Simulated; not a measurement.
# Simulated STM of Cu(100)-(2x1)-P, top site, part 2 of 4

What would an STM show on Cu(100)-(2x1)-P, top site at several biases?

Plane-wave DFT, PBE-D3(BJ), built-in PAW (the session's first sound run).

So far, work function, upper face (eV): step 2 (relaxing the slab) 5.08.

## (3) Images and spectra

This step: plane-wave DFT, PBE-D3(BJ), built-in PAW; Tersoff-Hamann images.

In the Tersoff-Hamann model the current follows the density of the states between the Fermi level and the bias, at the tip's place. That density is a faint tail, so the mesh is dense, empty bands are added and converged tightly, and narrow windows give the spectrum.

input.yaml reads:

```yaml
crystal:
  lattice:
    - [5.1053109602, 0.0, 0.0]
    - [0.0, 2.5526554801, 0.0]
    - [0.0, 0.0, 24.8523313275]
  atoms:
    - { symbol: Cu, position: [0.25, 0.5, 0.3420202269] }
    - { symbol: Cu, position: [0.75, 0.5, 0.3420202269] }
    - { symbol: Cu, position: [0.0, 0.0, 0.414649228] }
    - { symbol: Cu, position: [0.5, 0.0, 0.414649228] }
    - { symbol: Cu, position: [0.2565132004, 0.5, 0.4861073795] }
    - { symbol: Cu, position: [0.7434867996, 0.5, 0.4861073795] }
    - { symbol: Cu, position: [0.0, 0.0, 0.5541114648] }
    - { symbol: Cu, position: [0.5, 0.0, 0.5622102158] }
    - { symbol: P, position: [0.0, 0.0, 0.6411683925] }
kpoints:
  mp_grid: { grid: [12, 24, 1] }
hamiltonian:
  xc: pbe
  dispersion: d3bj
scf:
  occupations: { method: fermi_dirac, width: 0.05 }
  convergence: { dr2_threshold: 1.0e-09 }
  n_extra_bands: 20
efield:
  axis: 3
  dipole_correction: true
  ramp_position: 0.97
  ramp_width: 0.06
output:
  band_densities:
    - { e_range: [-0.3, 0] }
    - { e_range: [-1.0, 0] }
    - { e_range: [-2.0, 0] }
    - { e_range: [0, 0.3] }
    - { e_range: [0, 1.0] }
    - { e_range: [0, 2.0] }
    - { e_range: [-2.0, -1.8] }
    - { e_range: [-1.8, -1.6] }
    - { e_range: [-1.6, -1.4] }
    - { e_range: [-1.4, -1.2] }
    - { e_range: [-1.2, -1.0] }
    - { e_range: [-1.0, -0.8] }
    - { e_range: [-0.8, -0.6] }
    - { e_range: [-0.6, -0.4] }
    - { e_range: [-0.4, -0.2] }
    - { e_range: [-0.2, 0.0] }
    - { e_range: [0.0, 0.2] }
    - { e_range: [0.2, 0.4] }
    - { e_range: [0.4, 0.6] }
    - { e_range: [0.6, 0.8] }
    - { e_range: [0.8, 1.0] }
    - { e_range: [1.0, 1.2] }
    - { e_range: [1.2, 1.4] }
    - { e_range: [1.4, 1.6] }
    - { e_range: [1.6, 1.8] }
    - { e_range: [1.8, 2.0] }
  band_residual_tolerance: 0.0001
  dos: { projected: true, e_range: [-5, 4] }
  write_potential: true
  write_density: true
  volumetric_format: npy
```

On the command line:

```
$ dft run input.yaml --threads 4 --pin off --max-ram 6144MiB --backend cpu --events-out ev --progress --plain --runs-dir out
```

Numbers of over 12 decimals in the logs are rounded to 6 here.

Output:

```text
[...]
Crystal: 9 atoms, lattice volume = 323.878 Å³
Basis set: ecut = 420 eV, 6363 PW (Γ)
Bands: 99, of which v1, the nominal top of the filled ones, is band 79 counted from 1 (78 counted from 0)
Symmetry: 4 space group operations
[...]
k-points: 91 of 288
[...]
SCF iter   1: F=—  HF=-53757.922883 eV  |F-HF|=—  |Δ(HF+E_count)|=         —  Δρ=3.18e-3  dr2=4.31e-1  ethr=1.77e-3  p=-0.058 e·Å  D=-3.24e-2 V/Å  ΔV_dip=0.81 eV  dr2_dipole=1.96e-1  V_vac-E_F(+/−)=5.20/4.39 eV  ⟨swp⟩=8.2  Hψ=40879  notcnv=0  defer=774
[...]
SCF iter  12: F=-53757.922122 eV  HF=-53757.922122 eV  |F-HF|=2.68e-9  |Δ(HF+E_count)|=   6.59e-9  Δρ=4.70e-7  dr2=5.66e-10  ethr=1.00e-12  p=-0.044 e·Å  D=-2.46e-2 V/Å  ΔV_dip=0.61 eV  dr2_dipole=5.84e-12  V_vac-E_F(+/−)=5.12/4.51 eV  ⟨swp⟩=18.1  Hψ=52147  notcnv=0
SCF 1 converged in 12 iterations: F = -53757.922122 eV  dr2 = 5.66e-10
[...]
SCF converged after 12 iterations
Free energy (F): -53757.922122 eV
[...]
Internal energy: -53757.896289 eV  (E = F + TS)
E sigma→0 (E₀):  -53757.909205 eV
Entropy (-TS):   -0.025833 eV (-2.870 meV/atom)
Fermi energy:    2.205074 eV
Dipole field:    D = -0.024573 V/Å  (p = -0.043983 e·Å, saw-weighted, corrected)
Work function:   Φ+ = 5.1238 eV   Φ− = 4.5131 eV
[...]
--- Band table (eV; the first three rows and the last of 91) ---
  k-point 0: bands = [... 75 lower, 0.7502, 0.7596, 0.8195, 1.7038, 1.8801, 2.1568, 2.5739, 2.8722, ... 16 higher]
  k-point 1: bands = [... 75 lower, 0.7530, 0.7803, 0.9354, 1.7713, 1.9279, 2.2221, 2.6426, 2.9231, ... 16 higher]
  k-point 2: bands = [... 75 lower, 0.7470, 0.8397, 1.1536, 1.9203, 2.0589, 2.4248, 2.8302, 3.0745, ... 16 higher]
  k-point 90: bands = [... 75 lower, 2.5735, 2.8558, 2.8831, 3.0863, 3.2046, 3.9953, 4.0410, 4.2282, ... 16 higher]
--- Band densities, each state counted as filled ---
  window                                       electrons  max residual (eV)  cut levels
  e_range: [-0.3, 0]                            1.041667             4.5e-6           0
  e_range: [-1, 0]                              3.395833             4.5e-6           0
  e_range: [-2, 0]                             25.673611             4.5e-6           0
  e_range: [0, 0.3]                             1.013889             2.3e-5           0
  e_range: [0, 1]                               3.555556             3.2e-5           0
  e_range: [0, 2]                               6.347222             3.2e-5           0
  e_range: [-2, -1.8]                           7.319444             2.8e-6           0
  e_range: [-1.8, -1.6]                         7.513889             2.7e-6           0
  e_range: [-1.6, -1.4]                         5.180556             2.5e-6           0
  e_range: [-1.4, -1.2]                         1.187500             2.2e-6           0
  e_range: [-1.2, -1]                           1.076389             2.4e-6           0
  e_range: [-1, -0.8]                           0.611111             2.9e-6           0
  e_range: [-0.8, -0.6]                         0.722222             2.9e-6           0
  e_range: [-0.6, -0.4]                         0.770833             2.8e-6           0
  e_range: [-0.4, -0.2]                         0.611111             2.8e-6           0
  e_range: [-0.2, 0]                            0.680556             4.5e-6           0
  e_range: [0, 0.2]                             0.666667             1.1e-5           0
  e_range: [0.2, 0.4]                           0.659722             2.4e-5           0
  e_range: [0.4, 0.6]                           0.756944             2.8e-5           0
  e_range: [0.6, 0.8]                           0.645833             3.2e-5           0
  e_range: [0.8, 1]                             0.826389             2.5e-5           0
  e_range: [1, 1.2]                             0.597222             9.0e-6           0
  e_range: [1.2, 1.4]                           0.527778             2.0e-5           0
  e_range: [1.4, 1.6]                           0.479167             8.0e-6           0
  e_range: [1.6, 1.8]                           0.618056             5.9e-6           0
  e_range: [1.8, 2]                             0.569444             7.7e-6           0
```

Run time: 1.9 min. Hardware: 4 threads of Intel Xeon Platinum 8259CL at 2.50GHz (Skylake/Cascade Lake), shared host; peak memory 3.1 GiB.

Numbers from this step:

```
energy at zero smearing        : -53757.9092 eV
work function, upper face      : 5.124 eV
work function, lower face      : 4.513 eV
dipole along the normal        : -0.04398 e·Å
decay constant at -0.3 V       : 1.378 Å⁻¹
decay constant at -1 V         : 1.366 Å⁻¹
decay constant at -2 V         : 1.379 Å⁻¹
decay constant at +0.3 V       : 1.329 Å⁻¹
decay constant at +1 V         : 1.233 Å⁻¹
decay constant at +2 V         : 1.142 Å⁻¹
step between the vacuum levels : 0.6107 eV
```

Tip height over the top atom over a1 and a2. Constant current at the density 7.404e-06 e/Å^3, sample bias +0.3 V.

Values in Å, 12 rows by 16 columns, each cell a mean:
```
3.73 3.72 3.68 3.61 3.51 3.40 3.26 3.14 3.08 3.15 3.28 3.41 3.53 3.62 3.68 3.72
3.72 3.71 3.66 3.60 3.50 3.38 3.25 3.12 3.07 3.14 3.26 3.40 3.51 3.61 3.67 3.71
3.70 3.68 3.64 3.57 3.48 3.36 3.22 3.10 3.05 3.11 3.24 3.37 3.49 3.58 3.65 3.69
3.68 3.66 3.62 3.55 3.46 3.34 3.20 3.08 3.02 3.09 3.22 3.35 3.47 3.56 3.63 3.67
3.66 3.64 3.60 3.53 3.43 3.31 3.18 3.05 3.00 3.07 3.19 3.33 3.44 3.54 3.60 3.64
3.65 3.63 3.59 3.52 3.43 3.30 3.17 3.05 2.99 3.06 3.18 3.32 3.44 3.53 3.60 3.64
3.65 3.64 3.60 3.53 3.43 3.31 3.18 3.05 3.00 3.06 3.19 3.32 3.44 3.53 3.60 3.64
3.67 3.65 3.61 3.54 3.45 3.33 3.19 3.07 3.01 3.08 3.21 3.34 3.46 3.55 3.62 3.66
3.69 3.68 3.64 3.57 3.47 3.35 3.22 3.09 3.04 3.11 3.23 3.37 3.48 3.58 3.64 3.68
3.71 3.70 3.66 3.59 3.49 3.38 3.24 3.12 3.06 3.13 3.25 3.39 3.50 3.60 3.66 3.70
3.73 3.72 3.67 3.61 3.51 3.39 3.26 3.13 3.08 3.15 3.27 3.41 3.52 3.61 3.68 3.72
3.74 3.72 3.68 3.61 3.52 3.40 3.27 3.14 3.09 3.15 3.28 3.41 3.53 3.62 3.69 3.72
```
Columns: a1 from 0 to 0.944; rows upwards: a2 from 0 to 0.944.

Tip height over the top atom over a1 and a2. Constant current at the density 7.557e-05 e/Å^3, sample bias +2 V.

Values in Å, 12 rows by 16 columns, each cell a mean:
```
3.70 3.69 3.65 3.60 3.53 3.44 3.34 3.25 3.22 3.26 3.35 3.45 3.54 3.61 3.66 3.69
3.69 3.67 3.64 3.59 3.52 3.43 3.33 3.24 3.21 3.25 3.34 3.44 3.52 3.59 3.65 3.68
3.66 3.65 3.62 3.56 3.49 3.40 3.31 3.22 3.19 3.23 3.32 3.41 3.50 3.57 3.62 3.65
3.64 3.63 3.59 3.54 3.47 3.38 3.29 3.21 3.17 3.21 3.30 3.39 3.48 3.55 3.60 3.63
3.61 3.60 3.57 3.52 3.45 3.36 3.27 3.19 3.16 3.20 3.28 3.37 3.46 3.52 3.57 3.60
3.60 3.59 3.56 3.51 3.44 3.35 3.26 3.18 3.15 3.19 3.27 3.36 3.45 3.52 3.56 3.59
3.61 3.60 3.57 3.52 3.44 3.36 3.27 3.19 3.16 3.19 3.28 3.37 3.45 3.52 3.57 3.60
3.63 3.62 3.58 3.53 3.46 3.37 3.28 3.20 3.17 3.21 3.29 3.38 3.47 3.54 3.59 3.62
3.66 3.64 3.61 3.56 3.49 3.40 3.30 3.22 3.19 3.23 3.31 3.41 3.49 3.57 3.62 3.65
3.68 3.67 3.63 3.58 3.51 3.42 3.32 3.24 3.20 3.24 3.33 3.43 3.51 3.59 3.64 3.67
3.70 3.68 3.65 3.60 3.53 3.43 3.34 3.25 3.22 3.26 3.35 3.44 3.53 3.60 3.66 3.69
3.70 3.69 3.66 3.60 3.53 3.44 3.34 3.26 3.22 3.27 3.35 3.45 3.54 3.61 3.66 3.69
```
Columns: a1 from 0 to 0.944; rows upwards: a2 from 0 to 0.944.

Tip height over the top atom over a1 and a2. Constant current at the density 1.852e-05 e/Å^3, sample bias -1 V.

Ten even steps from '_' (3.10 Å) to '@' (3.70 Å):
```
@@@@@@%%##**==::..__..::==**##%%@@@@
@@@@@@%%##**==::..__..::==**##%%@@@@
@@@@@@%%##**==::..__..::==**##%%@@@@
@@@@%%%%##++==::..__..::==++##%%%%@@
@@@@%%%%##++==::______::==++##%%%%@@
@@@@%%##**++--::______::--++**##%%@@
%%%%%%##**++--::______::--++**##%%%%
%%%%%%##**++--::______::--++**##%%%%
%%%%%%##**++--..______..--++**##%%%%
%%%%%%##**++--::______::--++**##%%%%
%%%%%%##**++--::______::--++**##%%%%
@@@@%%##**++--::______::--++**##%%@@
@@@@%%%%##++==::______::==++##%%%%@@
@@@@%%%%##++==::..__..::==++##%%%%@@
@@@@@@%%##**==::..__..::==**##%%@@@@
@@@@@@%%##**==::..__..::==**##%%@@@@
@@@@@@%%##**==::..__..::==**##%%@@@@
@@@@@@%%##**==::..__..::==**##%%@@@@
```
Columns: a1 from 0 to 0.944; rows upwards: a2 from 0 to 0.944.

Tip height over the top atom over a1 and a2. Constant current at the density 3.177e-05 e/Å^3, sample bias -2 V.

Values in Å, 12 rows by 16 columns, each cell a mean:
```
3.69 3.67 3.64 3.58 3.50 3.40 3.29 3.20 3.16 3.21 3.31 3.41 3.51 3.59 3.64 3.68
3.68 3.67 3.63 3.57 3.50 3.40 3.29 3.19 3.15 3.20 3.30 3.41 3.50 3.58 3.64 3.67
3.67 3.66 3.62 3.56 3.48 3.39 3.28 3.18 3.14 3.19 3.29 3.40 3.49 3.57 3.63 3.66
3.66 3.64 3.61 3.55 3.47 3.38 3.27 3.17 3.13 3.18 3.28 3.39 3.48 3.56 3.61 3.65
3.65 3.63 3.60 3.54 3.46 3.37 3.26 3.17 3.13 3.17 3.27 3.38 3.47 3.55 3.60 3.64
3.64 3.63 3.60 3.54 3.46 3.36 3.26 3.16 3.12 3.17 3.27 3.37 3.47 3.55 3.60 3.63
3.65 3.63 3.60 3.54 3.46 3.37 3.26 3.16 3.12 3.17 3.27 3.38 3.47 3.55 3.60 3.64
3.65 3.64 3.60 3.55 3.47 3.37 3.27 3.17 3.13 3.18 3.28 3.38 3.48 3.56 3.61 3.64
3.67 3.65 3.62 3.56 3.48 3.38 3.28 3.18 3.14 3.19 3.29 3.39 3.49 3.57 3.62 3.66
3.68 3.66 3.63 3.57 3.49 3.39 3.29 3.19 3.15 3.20 3.30 3.40 3.50 3.58 3.63 3.67
3.69 3.67 3.64 3.58 3.50 3.40 3.29 3.20 3.16 3.21 3.30 3.41 3.51 3.59 3.64 3.68
3.69 3.68 3.64 3.58 3.50 3.41 3.30 3.20 3.16 3.21 3.31 3.42 3.51 3.59 3.65 3.68
```
Columns: a1 from 0 to 0.944; rows upwards: a2 from 0 to 0.944.

Density over a1 and a2. Constant height 3.5 Å over the top atom, sample bias +0.3 V.

Ten even steps from '_' (0.24 × 1e-5 e/Å³) to '@' (1.47 × 1e-5 e/Å³):
```
@@@@%%##++--::..______..::--++##%%@@
@@@@%%**++--::..______..::--++**%%@@
@@%%##**==--::..______..::--==**##%%
%%%%##**==--..__________..--==**##%%
%%####++==--..__________..--==++####
####**++==::..__________..::==++**##
####**++--::..__________..::--++**##
##****++--::..__________..::--++****
******==--::..__________..::--==****
##****++--::..__________..::--++****
####**++--::..__________..::--++**##
####**++==::..__________..::==++**##
%%####++==--..__________..--==++####
%%%%##**==--..__________..--==**##%%
@@%%##**==--::..______..::--==**##%%
@@@@%%**++--::..______..::--++**%%@@
@@@@%%##++--::..______..::--++##%%@@
@@@@%%##++--::..______..::--++##%%@@
```
Columns: a1 from 0 to 0.944; rows upwards: a2 from 0 to 0.944.

Local density of states 4 A over the top atom against energy, zero at the Fermi level; values in e/(Å³ eV):

```
energy (eV)  mean over the cell  over P (atom 9)  over Cu (atom 7)
      -1.90              1.5e-6           2.5e-6            2.5e-6
      -1.70              1.6e-6           2.8e-6            2.8e-6
      -1.50              3.0e-6           4.6e-6            4.6e-6
      -1.30              5.2e-6           7.7e-6            7.7e-6
      -1.10              5.1e-6           7.8e-6            7.8e-6
      -0.90              3.6e-6           5.6e-6            5.6e-6
      -0.70              5.4e-6           8.8e-6            8.8e-6
      -0.50              5.9e-6           9.2e-6            9.2e-6
      -0.30              4.4e-6           7.2e-6            7.2e-6
      -0.10              4.3e-6           7.9e-6            7.9e-6
       0.10              7.6e-6           1.4e-5            1.4e-5
       0.30              6.7e-6           1.1e-5            1.1e-5
       0.50              1.2e-5           2.0e-5            2.0e-5
       0.70              7.9e-6           1.2e-5            1.2e-5
       0.90              1.5e-5           2.3e-5            2.3e-5
       1.10              1.3e-5           2.0e-5            2.0e-5
       1.30              1.2e-5           1.7e-5            1.7e-5
       1.50              1.0e-5           1.5e-5            1.5e-5
       1.70              2.0e-5           2.7e-5            2.7e-5
       1.90              1.6e-5           2.3e-5            2.3e-5
```

States from -1 to 0 eV. The planar mean of the window's density by height over the top atom:

```
height over the top atom (Å)  planar mean of the window's density (e/Å³)
                        1.50                                     0.00412
                        1.75                                     0.00213
                        2.00                                     0.00109
                        2.25                                      5.6e-4
                        2.50                                      2.8e-4
                        2.75                                      1.4e-4
                        3.00                                      7.3e-5
                        3.25                                      3.7e-5
                        3.50                                      1.9e-5
                        3.75                                      9.3e-6
                        4.00                                      4.7e-6
                        4.25                                      2.4e-6
                        4.50                                      1.2e-6
                        4.75                                      6.1e-7
                        5.00                                      3.1e-7
                        5.25                                      1.6e-7
                        5.50                                      8.0e-8
                        5.75                                      4.1e-8
                        6.00                                      2.1e-8
                        6.25                                      1.1e-8
                        6.50                                      5.6e-9
                        6.75                                      2.9e-9
                        7.00                                      1.5e-9
```

Projected DOS per atom over height of the atomic layer and energy from the Fermi level. Layers: Cu2 Cu2 Cu2 Cu2 P from below.

Values in states/eV, 22 rows by 5 columns, each cell a mean:
```
0.26 0.12 0.08 0.10 0.12
0.23 0.08 0.08 0.10 0.22
0.07 0.07 0.09 0.11 0.24
0.09 0.11 0.12 0.14 0.18
0.10 0.13 0.14 0.16 0.39
0.14 0.15 0.18 0.19 0.32
0.15 0.16 0.18 0.18 0.45
0.18 0.19 0.19 0.21 1.03
0.25 0.24 0.20 0.26 0.94
0.24 0.24 0.18 0.23 0.88
0.31 0.27 0.23 0.29 0.88
0.37 0.32 0.29 0.35 0.78
0.80 0.42 0.40 0.46 0.89
5.04 3.17 2.52 2.15 0.61
5.35 3.32 3.72 4.43 0.56
4.79 2.96 2.89 3.79 0.49
3.07 3.12 3.41 2.79 0.60
2.32 2.83 3.54 3.10 0.66
1.63 2.76 1.79 2.66 0.87
0.98 2.61 2.21 2.45 0.68
0.68 1.82 2.26 1.52 0.46
0.43 1.04 1.24 0.78 0.40
```
Columns: height of the atomic layer (Å) from 8.5 to 15.9 (not evenly spaced); rows upwards: energy from the Fermi level (eV) from -4.97 to 3.92.

Band density in the ca plane at fractional y = 0.000, with atoms of Cu and P within 0.2 Å of it.

Ten steps, logarithmic in the rise over the least value, from '0' (0.00 Å⁻³) to '9' (0.26 Å⁻³), each cell a mean:
```
00111111477321222468634554554210000000000000
01112211233222222234323556653200000000000000
01122221122222222212223455432100000000000000
01122221112222222111112233321000000000000000
01122221222222222223211111110000000000000000
01122211355322211235531110000000000000000000
01112212488422211248842100000000000000000000
01112211477322211247741100000000000000000000
01122221233222221224321111100000000000000000
01122221122222222122211222211000000000000000
01122221112222222111122344432100000000000000
01122211222222222222223455543100000000000000
00112211355321222356524555654210000000000000
00111111488421222489734542554210000000000000
```
Columns run along c (16.0 Å, from fractional 0.28 to 0.92 of the cell), rows up along a (5.1 Å). Atoms in or near the plane, at fractional coordinates: Cu at (0.41, 0.00), Cu at (0.41, 0.50), Cu at (0.55, 0.00), Cu at (0.56, 0.50), P at (0.64, 0.00).

Band density in the ca plane at fractional y = 0.000, with atoms of Cu and P within 0.2 Å of it.

Values in units of 1e-1 Å⁻³, 8 rows by 16 columns, each cell a mean:
```
0.1 0.1 0.1 1.4 0.2 0.1 1.0 1.4 0.6 0.9 0.3 0.0 0.0 0.0 0.0 0.0
0.1 0.2 0.1 0.1 0.1 0.1 0.1 0.1 0.4 0.6 0.1 0.0 0.0 0.0 0.0 0.0
0.1 0.2 0.1 0.2 0.1 0.1 0.2 0.2 0.1 0.1 0.0 0.0 0.0 0.0 0.0 0.0
0.1 0.1 0.1 2.7 0.3 0.1 0.6 2.9 0.1 0.0 0.0 0.0 0.0 0.0 0.0 0.0
0.1 0.1 0.1 1.4 0.3 0.1 0.4 1.6 0.1 0.0 0.0 0.0 0.0 0.0 0.0 0.0
0.1 0.2 0.1 0.1 0.1 0.1 0.1 0.1 0.2 0.2 0.1 0.0 0.0 0.0 0.0 0.0
0.1 0.1 0.1 0.2 0.1 0.1 0.2 0.2 0.5 0.9 0.2 0.0 0.0 0.0 0.0 0.0
0.1 0.1 0.1 2.6 0.3 0.1 1.8 2.6 0.6 0.7 0.3 0.0 0.0 0.0 0.0 0.0
```
Columns run along c (16.0 Å, from fractional 0.28 to 0.92 of the cell), rows up along a (5.1 Å). Atoms in or near the plane, at fractional coordinates: Cu at (0.41, 0.00), Cu at (0.41, 0.50), Cu at (0.55, 0.00), Cu at (0.56, 0.50), P at (0.64, 0.00).

Band density in the ca plane at fractional y = 0.000, with atoms of Cu and P within 0.2 Å of it.

Ten steps, logarithmic in the rise over the least value, from '0' (0.00 × 1e0 Å⁻³) to '9' (8.61 × 1e0 Å⁻³), each cell a mean:
```
00000001487410000257511211221000000000000000
00000000243200000123211122210000000000000000
00000000011000000000000112110000000000000000
00000000000000000000000011000000000000000000
00000000122100000012210000000000000000000000
00000001366310000146641000000000000000000000
00000001599510000259962000000000000000000000
00000001487410000158852000000000000000000000
00000000243200000024421000000000000000000000
00000000011000000001100000000000000000000000
00000000000000000000000111100000000000000000
00000000122100000011101122210000000000000000
00000001366310000145311222221000000000000000
00000001599510000268611210121000000000000000
```
Columns run along c (16.0 Å, from fractional 0.28 to 0.92 of the cell), rows up along a (5.1 Å). Atoms in or near the plane, at fractional coordinates: Cu at (0.41, 0.00), Cu at (0.41, 0.50), Cu at (0.55, 0.00), Cu at (0.56, 0.50), P at (0.64, 0.00).

By hand: a state at energy E under a flat barrier decays with κ = 0.512 √(barrier in eV) Å⁻¹. For the window at +0.3 V the mean barrier is 5.12 − (+0.15) = 4.97 eV, so κ = 1.14 Å⁻¹ for states at the zone centre; the fit gives 1.33 Å⁻¹. It is larger, as for states with momentum along the surface, which decay faster.

Over the biases and setpoints the corrugation runs from 0.56 to 0.75 Å.

[end of part 2 of 4]

[Logs are printed without paths, hosts, clocks, repeated set-up lines and the standing remarks that a program may print on its own settings, such as how far it seeks lower states.]

[Hosts, paths, dates, database ids (printed as entryN), source tags and the programs' standing remarks are cut or masked in the printed files.]
